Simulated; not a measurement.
# Ru/BeO/Pd: conductance against the thickness of the layer, part 5 of 6

Aim: the conductance of Ru/BeO/Pd junctions as the barrier thickens. The lower electrode is Ru hcp(0001), the upper one Pd fcc(111); the barrier is BeO wurtzite(0001) (whole bilayers). In the first transport cell, after relaxation, the nearest pair of electrode and barrier is Ru–O at 2.15 Å, along the normal, at the lower face and Pd–Be at 2.39 Å, along the normal, at the upper one. All share a net of side 2.72 Å, which strains the lower electrode by +0.0 %, the upper one by -2.4 % and the barrier by +0.4 %, against typed lattice constants near PBE's. The first steps treat the bulk electrodes alone.

PBE DFT, plane waves, PAW files (the session's first sound run).

So far, transmission at the Fermi level (a spin, zone mean): step 5 (the open system: T(E)) 5.9e-5; step 6 (conductance, atomic planes in the barrier 4, gap between the electrodes 7.22 Å) 0.00561; step 7 (conductance, 27 atoms) 5.7e-5; step 8 (conductance, atomic planes in the barrier 12, gap between the electrodes 16.03 Å) 8.9e-7. Also channels of the lower lead: step 5 1.41; step 7 1.33.

### Step 9. Conductance on a fine mesh, atomic planes in the barrier 16, gap between the electrodes 20.43 Å

Level of this step: PBE DFT, plane waves, PAW files; ballistic transmission by layer matching between semi-infinite leads.

System of this step: Ru/BeO/Pd. The cell holds 35 atoms: 11 Ru, 8 O, 8 Be and 8 Pd. Its edges and angles: a = 2.720 Å, b = 2.720 Å, c = 72.182 Å, α = 90.0°, β = 90.0°, γ = 120.0°. Regions: left electrode, 11 atoms (11 Ru); barrier, 16 atoms (8 O and 8 Be); right electrode, 8 atoms (8 Pd). Vacuum lies along c.

Barrier layers are added or taken out in the middle, and the relaxed faces stay.

Input file input.yaml:

```yaml
crystal:
  lattice:
    - [2.72, 0.0, 0.0]
    - [-1.36, 2.3555890983, 0.0]
    - [0.0, 0.0, 72.1824020331]
  atoms:
    - { symbol: Ru, position: [0.33333333, 0.66666667, 0.0969765456] }
    - { symbol: Ru, position: [0.0, 0.0, 0.1267471164] }
    - { symbol: Ru, position: [0.33333333, 0.66666667, 0.1565176873] }
    - { symbol: Ru, position: [0.0, 0.0, 0.1862882582] }
    - { symbol: Ru, position: [0.33333333, 0.66666667, 0.216058829] }
    - { symbol: Ru, position: [0.0, 0.0, 0.2458293999] }
    - { symbol: Ru, position: [0.33333333, 0.66666667, 0.2755999708] }
    - { symbol: Ru, position: [0.0, 0.0, 0.3053705416] }
    - { symbol: Ru, position: [0.33333333, 0.66666667, 0.3351411125] }
    - { symbol: Ru, position: [0.0, 0.0, 0.3649116834] }
    - { symbol: Ru, position: [0.33333333, 0.66666667, 0.3933990672] }
    - { symbol: O, position: [0.33333333, 0.66666667, 0.4231195012] }
    - { symbol: Be, position: [0.66666667, 0.33333333, 0.4297101317] }
    - { symbol: O, position: [0.66666667, 0.33333333, 0.4532497114] }
    - { symbol: Be, position: [0.33333333, 0.66666667, 0.4603392249] }
    - { symbol: O, position: [0.33333333, 0.66666667, 0.4837339] }
    - { symbol: Be, position: [0.66666667, 0.33333333, 0.4908209056] }
    - { symbol: O, position: [0.66666667, 0.33333333, 0.5142743164] }
    - { symbol: Be, position: [0.33333333, 0.66666667, 0.5213638299] }
    - { symbol: O, position: [0.33333333, 0.66666667, 0.544758505] }
    - { symbol: Be, position: [0.66666667, 0.33333333, 0.5518455105] }
    - { symbol: O, position: [0.66666667, 0.33333333, 0.5752989214] }
    - { symbol: Be, position: [0.33333333, 0.66666667, 0.5823884349] }
    - { symbol: O, position: [0.33333333, 0.66666667, 0.6057831099] }
    - { symbol: Be, position: [0.66666667, 0.33333333, 0.6128701155] }
    - { symbol: O, position: [0.66666667, 0.33333333, 0.6363235263] }
    - { symbol: Be, position: [0.33333333, 0.66666667, 0.6434001748] }
    - { symbol: Pd, position: [0.33333333, 0.66666667, 0.6764922537] }
    - { symbol: Pd, position: [0.66666667, 0.33333333, 0.7092962249] }
    - { symbol: Pd, position: [0.0, 0.0, 0.7415840965] }
    - { symbol: Pd, position: [0.33333333, 0.66666667, 0.7738719681] }
    - { symbol: Pd, position: [0.66666667, 0.33333333, 0.8061598396] }
    - { symbol: Pd, position: [0.0, 0.0, 0.8384477112] }
    - { symbol: Pd, position: [0.33333333, 0.66666667, 0.8707355828] }
    - { symbol: Pd, position: [0.66666667, 0.33333333, 0.9030234544] }
kpoints:
  mp_grid: { grid: [12, 12, 1] }
scf:
  occupations: { method: fermi_dirac, width: 0.1 }
  max_iter: 150
hamiltonian:
  xc: pbe
output:
  transmission:
    kmesh: [36, 36]
    e_range: [-0.26, 0.27]
    de: 0.0375
    leads: [[4, 6], [31, 32]]
```

The run is started by

```sh
> dft run input.yaml --threads 4 --pin off --max-ram 12288MiB --backend cpu --events-out ev --progress --plain --runs-dir out
```

Numbers of over 12 decimals in the logs are rounded to 6 here.

The program printed:

```text
[...]
Crystal: 35 atoms, lattice volume = 462.487 Å³
Basis set: ecut = 420 eV, 9127 PW (Γ)
Bands: 231, of which v1, the nominal top of the filled ones, is band 192 counted from 1 (191 counted from 0)
Symmetry: 6 space group operations
[...]
k-points: 19 of 144 (time reversal used)
[...]
channels       : 1.334877e0 a spin
[...]
slowest decay  : 0.0460 /Å at (0.3056, 0.0000)
[...]
filled         : 20.0 meV over the level at which it is neutral
    channels       : 1.035494e0 a spin
[...]
slowest decay  : 0.0049 /Å at (0.3889, 0.2222)
  junction   : crystal 0 to crystal 1, 17.37 to 56.33 Å
    transmission   : 1.739884e-8 a spin
[...]
resistance     : 4.7241e4 Ω µm² beyond half of each lead's own
[key lines of the parts left out:]
SCF converged after 12 iterations
Free energy (F): -125751.118890 eV
Fermi energy:    13.869540 eV
```

It took 5 min on 4 threads of Arm Neoverse V2, shared host; peak memory 3.1 GiB.

One spin. The transmission, zone mean by energy, zero at the Fermi level:

| energy (eV) | transmission, zone mean |
| --- | --- |
| -0.260 | 3.5e-8 |
| -0.223 | 3.0e-8 |
| -0.185 | 2.6e-8 |
| -0.147 | 2.3e-8 |
| -0.110 | 2.1e-8 |
| -0.072 | 2.0e-8 |
| -0.035 | 1.9e-8 |
| 0.003 | 1.7e-8 |
| 0.040 | 1.7e-8 |
| 0.077 | 1.5e-8 |
| 0.115 | 1.3e-8 |
| 0.152 | 1.2e-8 |
| 0.190 | 1.1e-8 |
| 0.228 | 1.0e-8 |
| 0.265 | 9.2e-9 |

G = 2.1e7 S/m² (1/G = 47241 Ω µm²), 0.020 times the step before of this kind. Apart from band edges and resonances, the largest error estimate is 30 %, from the mesh across the current. For edges and narrow resonances that could lie between the energies solved the program puts 35 %, while dropping every other energy moves G by 0.2 %. In the worse lead the potential repeats within 52 meV, which the program flags as too much for a lead, so G carries that doubt.

### Step 10. Conductance, atomic planes in the barrier 20, gap between the electrodes 24.84 Å

System of this step: Ru/BeO/Pd. The cell holds 39 atoms: 11 Ru, 10 O, 10 Be and 8 Pd. Cell: a = 2.720 Å, b = 2.720 Å, c = 76.587 Å, α = 90.0°, β = 90.0°, γ = 120.0°. Regions: left electrode, 11 atoms (11 Ru); barrier, 20 atoms (10 O and 10 Be); right electrode, 8 atoms (8 Pd). Vacuum lies along c.

Barrier layers are added or taken out in the middle, and the relaxed faces stay.

Input file input.yaml:

```yaml
crystal:
  lattice:
    - [2.72, 0.0, 0.0]
    - [-1.36, 2.3555890983, 0.0]
    - [0.0, 0.0, 76.5873046023]
  atoms:
    - { symbol: Ru, position: [0.33333333, 0.66666667, 0.0913989601] }
    - { symbol: Ru, position: [0.0, 0.0, 0.1194572829] }
    - { symbol: Ru, position: [0.33333333, 0.66666667, 0.1475156057] }
    - { symbol: Ru, position: [0.0, 0.0, 0.1755739285] }
    - { symbol: Ru, position: [0.33333333, 0.66666667, 0.2036322513] }
    - { symbol: Ru, position: [0.0, 0.0, 0.2316905741] }
    - { symbol: Ru, position: [0.33333333, 0.66666667, 0.2597488969] }
    - { symbol: Ru, position: [0.0, 0.0, 0.2878072197] }
    - { symbol: Ru, position: [0.33333333, 0.66666667, 0.3158655425] }
    - { symbol: Ru, position: [0.0, 0.0, 0.3439238653] }
    - { symbol: Ru, position: [0.33333333, 0.66666667, 0.3707728034] }
    - { symbol: O, position: [0.33333333, 0.66666667, 0.3987838729] }
    - { symbol: Be, position: [0.66666667, 0.33333333, 0.4049954447] }
    - { symbol: O, position: [0.66666667, 0.33333333, 0.4271811505] }
    - { symbol: Be, position: [0.33333333, 0.66666667, 0.4338629121] }
    - { symbol: O, position: [0.33333333, 0.66666667, 0.4559120474] }
    - { symbol: Be, position: [0.66666667, 0.33333333, 0.4625914454] }
    - { symbol: O, position: [0.66666667, 0.33333333, 0.4846959382] }
    - { symbol: Be, position: [0.33333333, 0.66666667, 0.4913776999] }
    - { symbol: O, position: [0.33333333, 0.66666667, 0.5134268352] }
    - { symbol: Be, position: [0.66666667, 0.33333333, 0.5201062331] }
    - { symbol: O, position: [0.66666667, 0.33333333, 0.542210726] }
    - { symbol: Be, position: [0.33333333, 0.66666667, 0.5488924876] }
    - { symbol: O, position: [0.33333333, 0.66666667, 0.5709416229] }
    - { symbol: Be, position: [0.66666667, 0.33333333, 0.5776210209] }
    - { symbol: O, position: [0.66666667, 0.33333333, 0.5997255138] }
    - { symbol: Be, position: [0.33333333, 0.66666667, 0.6064072754] }
    - { symbol: O, position: [0.33333333, 0.66666667, 0.6284564107] }
    - { symbol: Be, position: [0.66666667, 0.33333333, 0.6351358086] }
    - { symbol: O, position: [0.66666667, 0.33333333, 0.6572403015] }
    - { symbol: Be, position: [0.33333333, 0.66666667, 0.663909938] }
    - { symbol: Pd, position: [0.33333333, 0.66666667, 0.6950987331] }
    - { symbol: Pd, position: [0.66666667, 0.33333333, 0.7260159908] }
    - { symbol: Pd, position: [0.0, 0.0, 0.7564468323] }
    - { symbol: Pd, position: [0.33333333, 0.66666667, 0.7868776738] }
    - { symbol: Pd, position: [0.66666667, 0.33333333, 0.8173085153] }
    - { symbol: Pd, position: [0.0, 0.0, 0.8477393568] }
    - { symbol: Pd, position: [0.33333333, 0.66666667, 0.8781701984] }
    - { symbol: Pd, position: [0.66666667, 0.33333333, 0.9086010399] }
kpoints:
  mp_grid: { grid: [12, 12, 1] }
scf:
  occupations: { method: fermi_dirac, width: 0.1 }
  max_iter: 150
hamiltonian:
  xc: pbe
output:
  transmission:
    kmesh: [36, 36]
    e_range: [-0.26, 0.27]
    de: 0.0375
    leads: [[4, 6], [35, 36]]
```

The program printed:

```text
[...]
Crystal: 39 atoms, lattice volume = 490.710 Å³
Basis set: ecut = 420 eV, 9657 PW (Γ)
Bands: 240, of which v1, the nominal top of the filled ones, is band 200 counted from 1 (199 counted from 0)
Symmetry: 6 space group operations
[...]
k-points: 19 of 144 (time reversal used)
[...]
channels       : 1.334877e0 a spin
[...]
slowest decay  : 0.0460 /Å at (0.3056, 0.0000)
[...]
filled         : 19.9 meV over the level at which it is neutral
    channels       : 1.035494e0 a spin
[...]
slowest decay  : 0.0014 /Å at (0.3889, 0.2222)
  junction   : crystal 0 to crystal 1, 17.37 to 60.73 Å
    transmission   : 3.648649e-10 a spin
[...]
resistance     : 2.2491e6 Ω µm² beyond half of each lead's own
[key lines of the parts left out:]
SCF converged after 13 iterations
Free energy (F): -127077.520257 eV
Fermi energy:    13.569100 eV
```

Run time: 5.8 min. Hardware: 4 threads; peak memory 3.4 GiB; 17 min of CPU time.

G = 4.4e5 S/m² (1/G = 2.2e6 Ω µm²), 0.021 times the step before of this kind. Apart from band edges and resonances, the largest error estimate is 30 %, from the mesh across the current. For edges and narrow resonances that could lie between the energies solved the program puts 2821 %, while dropping every other energy moves G by 0.2 %. In the worse lead the potential repeats within 52 meV, which the program flags as too much for a lead, so G carries that doubt.

### Step 11. Side by side

Times are for 4 threads of Arm Neoverse V2, shared host. Results by setting:

| no. | gap between the electrodes (Å) | junction conductance (S/m²) | resistance-area product beyond the leads (Ω um²) | time | memory (GiB) |
| --- | --- | --- | --- | --- | --- |
| 1 | 7.22 | 6.82e12 | 0.1460 | 4.2 min | 2.3 |
| 2 | 11.62 | 6.82e10 | 14.67 | 4.8 min | 2.5 |
| 3 | 16.03 | 1.08e9 | 925.4 | 4.4 min | 2.9 |
| 4 | 20.43 | 21168000 | 47241 | 5 min | 3.1 |
| 5 | 24.84 | 444630 | 2249100 | 5.8 min | 3.4 |

The runs together. Table of transmission, zone mean by energy, zero at the Fermi level:

| energy (eV) | 7.22 | 11.62 | 16.03 | 20.43 | 24.84 |
| --- | --- | --- | --- | --- | --- |
| -0.260 | 0.00737 | 9.2e-5 | 1.7e-6 | 3.5e-8 | 8.0e-10 |
| -0.223 | 0.00738 | 8.5e-5 | 1.4e-6 | 3.0e-8 | 6.7e-10 |
| -0.185 | 0.00726 | 7.7e-5 | 1.3e-6 | 2.6e-8 | 5.8e-10 |
| -0.147 | 0.00650 | 7.0e-5 | 1.1e-6 | 2.3e-8 | 5.1e-10 |
| -0.110 | 0.00576 | 6.2e-5 | 1.0e-6 | 2.1e-8 | 4.6e-10 |
| -0.072 | 0.00582 | 5.9e-5 | 9.9e-7 | 2.0e-8 | 4.3e-10 |
| -0.035 | 0.00551 | 5.7e-5 | 9.4e-7 | 1.9e-8 | 4.0e-10 |
| 0.003 | 0.00561 | 5.7e-5 | 8.9e-7 | 1.7e-8 | 3.6e-10 |
| 0.040 | 0.00728 | 6.2e-5 | 8.9e-7 | 1.7e-8 | 3.4e-10 |
| 0.077 | 0.00668 | 5.2e-5 | 7.9e-7 | 1.5e-8 | 3.1e-10 |
| 0.115 | 0.00566 | 4.8e-5 | 7.0e-7 | 1.3e-8 | 2.7e-10 |
| 0.152 | 0.00500 | 5.1e-5 | 6.6e-7 | 1.2e-8 | 2.5e-10 |
| 0.190 | 0.00485 | 5.3e-5 | 6.2e-7 | 1.1e-8 | 2.3e-10 |
| 0.228 | 0.00438 | 4.4e-5 | 5.5e-7 | 1.0e-8 | 2.1e-10 |
| 0.265 | 0.00566 | 4.6e-5 | 5.3e-7 | 9.2e-9 | 1.8e-10 |

### Step 12. Fit against thickness

This step: Fit of the logarithm of the conductance against the barrier's thickness, from PBE DFT, plane waves, PAW files.

No new run: the logarithm is fitted against the thickness.

This step gave:

* decay constant of the conductance: 0.93 Å⁻¹
* r.m.s. misfit of ln G: 0.21

From the end points alone, β = ln(6.82e+12 / 4.45e+05) / 17.62 Å = 16.55 / 17.62 Å = 0.94 Å⁻¹.

### Step 13. A repeat with changed settings, 27 atoms

This step: PBE DFT, plane waves, PAW files; ballistic transmission by layer matching between semi-infinite leads; changed: output.transmission.leads = [[0, 13], [1, 26]].

System of this step: Ru/BeO/Pd. The cell holds 27 atoms: 11 Ru, 4 O, 4 Be and 8 Pd. Cell: a = 2.720 Å, b = 2.720 Å, c = 63.373 Å, α = 90.0°, β = 90.0°, γ = 120.0°. Regions: left electrode, 11 atoms (11 Ru); barrier, 8 atoms (4 O and 4 Be); right electrode, 8 atoms (8 Pd). Vacuum lies along c.

The setting was drawn as a possible misstep, on purpose. Where the input is shown as a difference, that is against the step before, not the twin.

Input file input.yaml:

```yaml
crystal:
  lattice:
    - [2.72, 0.0, 0.0]
    - [-1.36, 2.3555890983, 0.0]
    - [0.0, 0.0, 63.3725968947]
  atoms:
    - { symbol: Ru, position: [0.33333333, 0.66666667, 0.1104578373] }
    - { symbol: Ru, position: [0.0, 0.0, 0.144366994] }
    - { symbol: Ru, position: [0.33333333, 0.66666667, 0.1782761506] }
    - { symbol: Ru, position: [0.0, 0.0, 0.2121853073] }
    - { symbol: Ru, position: [0.33333333, 0.66666667, 0.2460944639] }
    - { symbol: Ru, position: [0.0, 0.0, 0.2800036206] }
    - { symbol: Ru, position: [0.33333333, 0.66666667, 0.3139127772] }
    - { symbol: Ru, position: [0.0, 0.0, 0.3478219339] }
    - { symbol: Ru, position: [0.33333333, 0.66666667, 0.3817310905] }
    - { symbol: Ru, position: [0.0, 0.0, 0.4156402471] }
    - { symbol: Ru, position: [0.33333333, 0.66666667, 0.4480878332] }
    - { symbol: O, position: [0.33333333, 0.66666667, 0.4819398831] }
    - { symbol: Be, position: [0.66666667, 0.33333333, 0.4894467168] }
    - { symbol: O, position: [0.66666667, 0.33333333, 0.5162586748] }
    - { symbol: Be, position: [0.33333333, 0.66666667, 0.5243337441] }
    - { symbol: O, position: [0.33333333, 0.66666667, 0.5509806534] }
    - { symbol: Be, position: [0.66666667, 0.33333333, 0.5590528662] }
    - { symbol: O, position: [0.66666667, 0.33333333, 0.5857666765] }
    - { symbol: Be, position: [0.33333333, 0.66666667, 0.5938270923] }
    - { symbol: Pd, position: [0.33333333, 0.66666667, 0.6315194998] }
    - { symbol: Pd, position: [0.66666667, 0.33333333, 0.6688837479] }
    - { symbol: Pd, position: [0.0, 0.0, 0.7056601504] }
    - { symbol: Pd, position: [0.33333333, 0.66666667, 0.7424365528] }
    - { symbol: Pd, position: [0.66666667, 0.33333333, 0.7792129553] }
    - { symbol: Pd, position: [0.0, 0.0, 0.8159893577] }
    - { symbol: Pd, position: [0.33333333, 0.66666667, 0.8527657602] }
    - { symbol: Pd, position: [0.66666667, 0.33333333, 0.8895421627] }
kpoints:
  mp_grid: { grid: [12, 12, 1] }
scf:
  occupations: { method: fermi_dirac, width: 0.1 }
  max_iter: 150
hamiltonian:
  xc: pbe
output:
  transmission:
    kmesh: [18, 18]
    e_range: [-3, 3]
    de: 0.1
    leads: [[0, 13], [1, 26]]
  dos: { projected: true, e_range: [-6, 5], de: 0.05 }
  write_potential: true
  write_density: true
  volumetric_format: npy
```

The program printed:

```text
Error: inconsistent input (output.transmission.leads, crystal): the sites of the lead [0, 13] differ in their species, or no multiple of their step up to half the cell repeats the moments and Hubbard potentials there.
List the leads and leave barriers out. Name each by two sites of one ion a step apart, counted from 0. A search, which can't tell a lead from a barrier or a film with its gap, finds:
  [3, 5]  Ru2, period 4.2978 Å from a height of 13.07 Å
  [22, 23]  Pd1, period 2.3306 Å from a height of 47.52 Å
```

It took 0.05 s on 4 threads; peak memory 0.1 GiB.

The program refused the input before any cycle.

The program's message: “Error: inconsistent input (output.transmission.leads, crystal): the sites of the lead [0, 13] differ in their species, or no multiple of their step up to half the cell repeats the moments and Hubbard …”

The change that led to it: output.transmission.leads = [[0, 13], [1, 26]].

(Part 5 of 6 ends here.)

[Logs are printed without paths, hosts, clocks, repeated set-up lines and the standing remarks that a program may print on its own settings, such as how far it seeks lower states.]

[Hosts, paths, dates, database ids (printed as entryN), source tags and the programs' standing remarks are cut or masked in the printed files.]
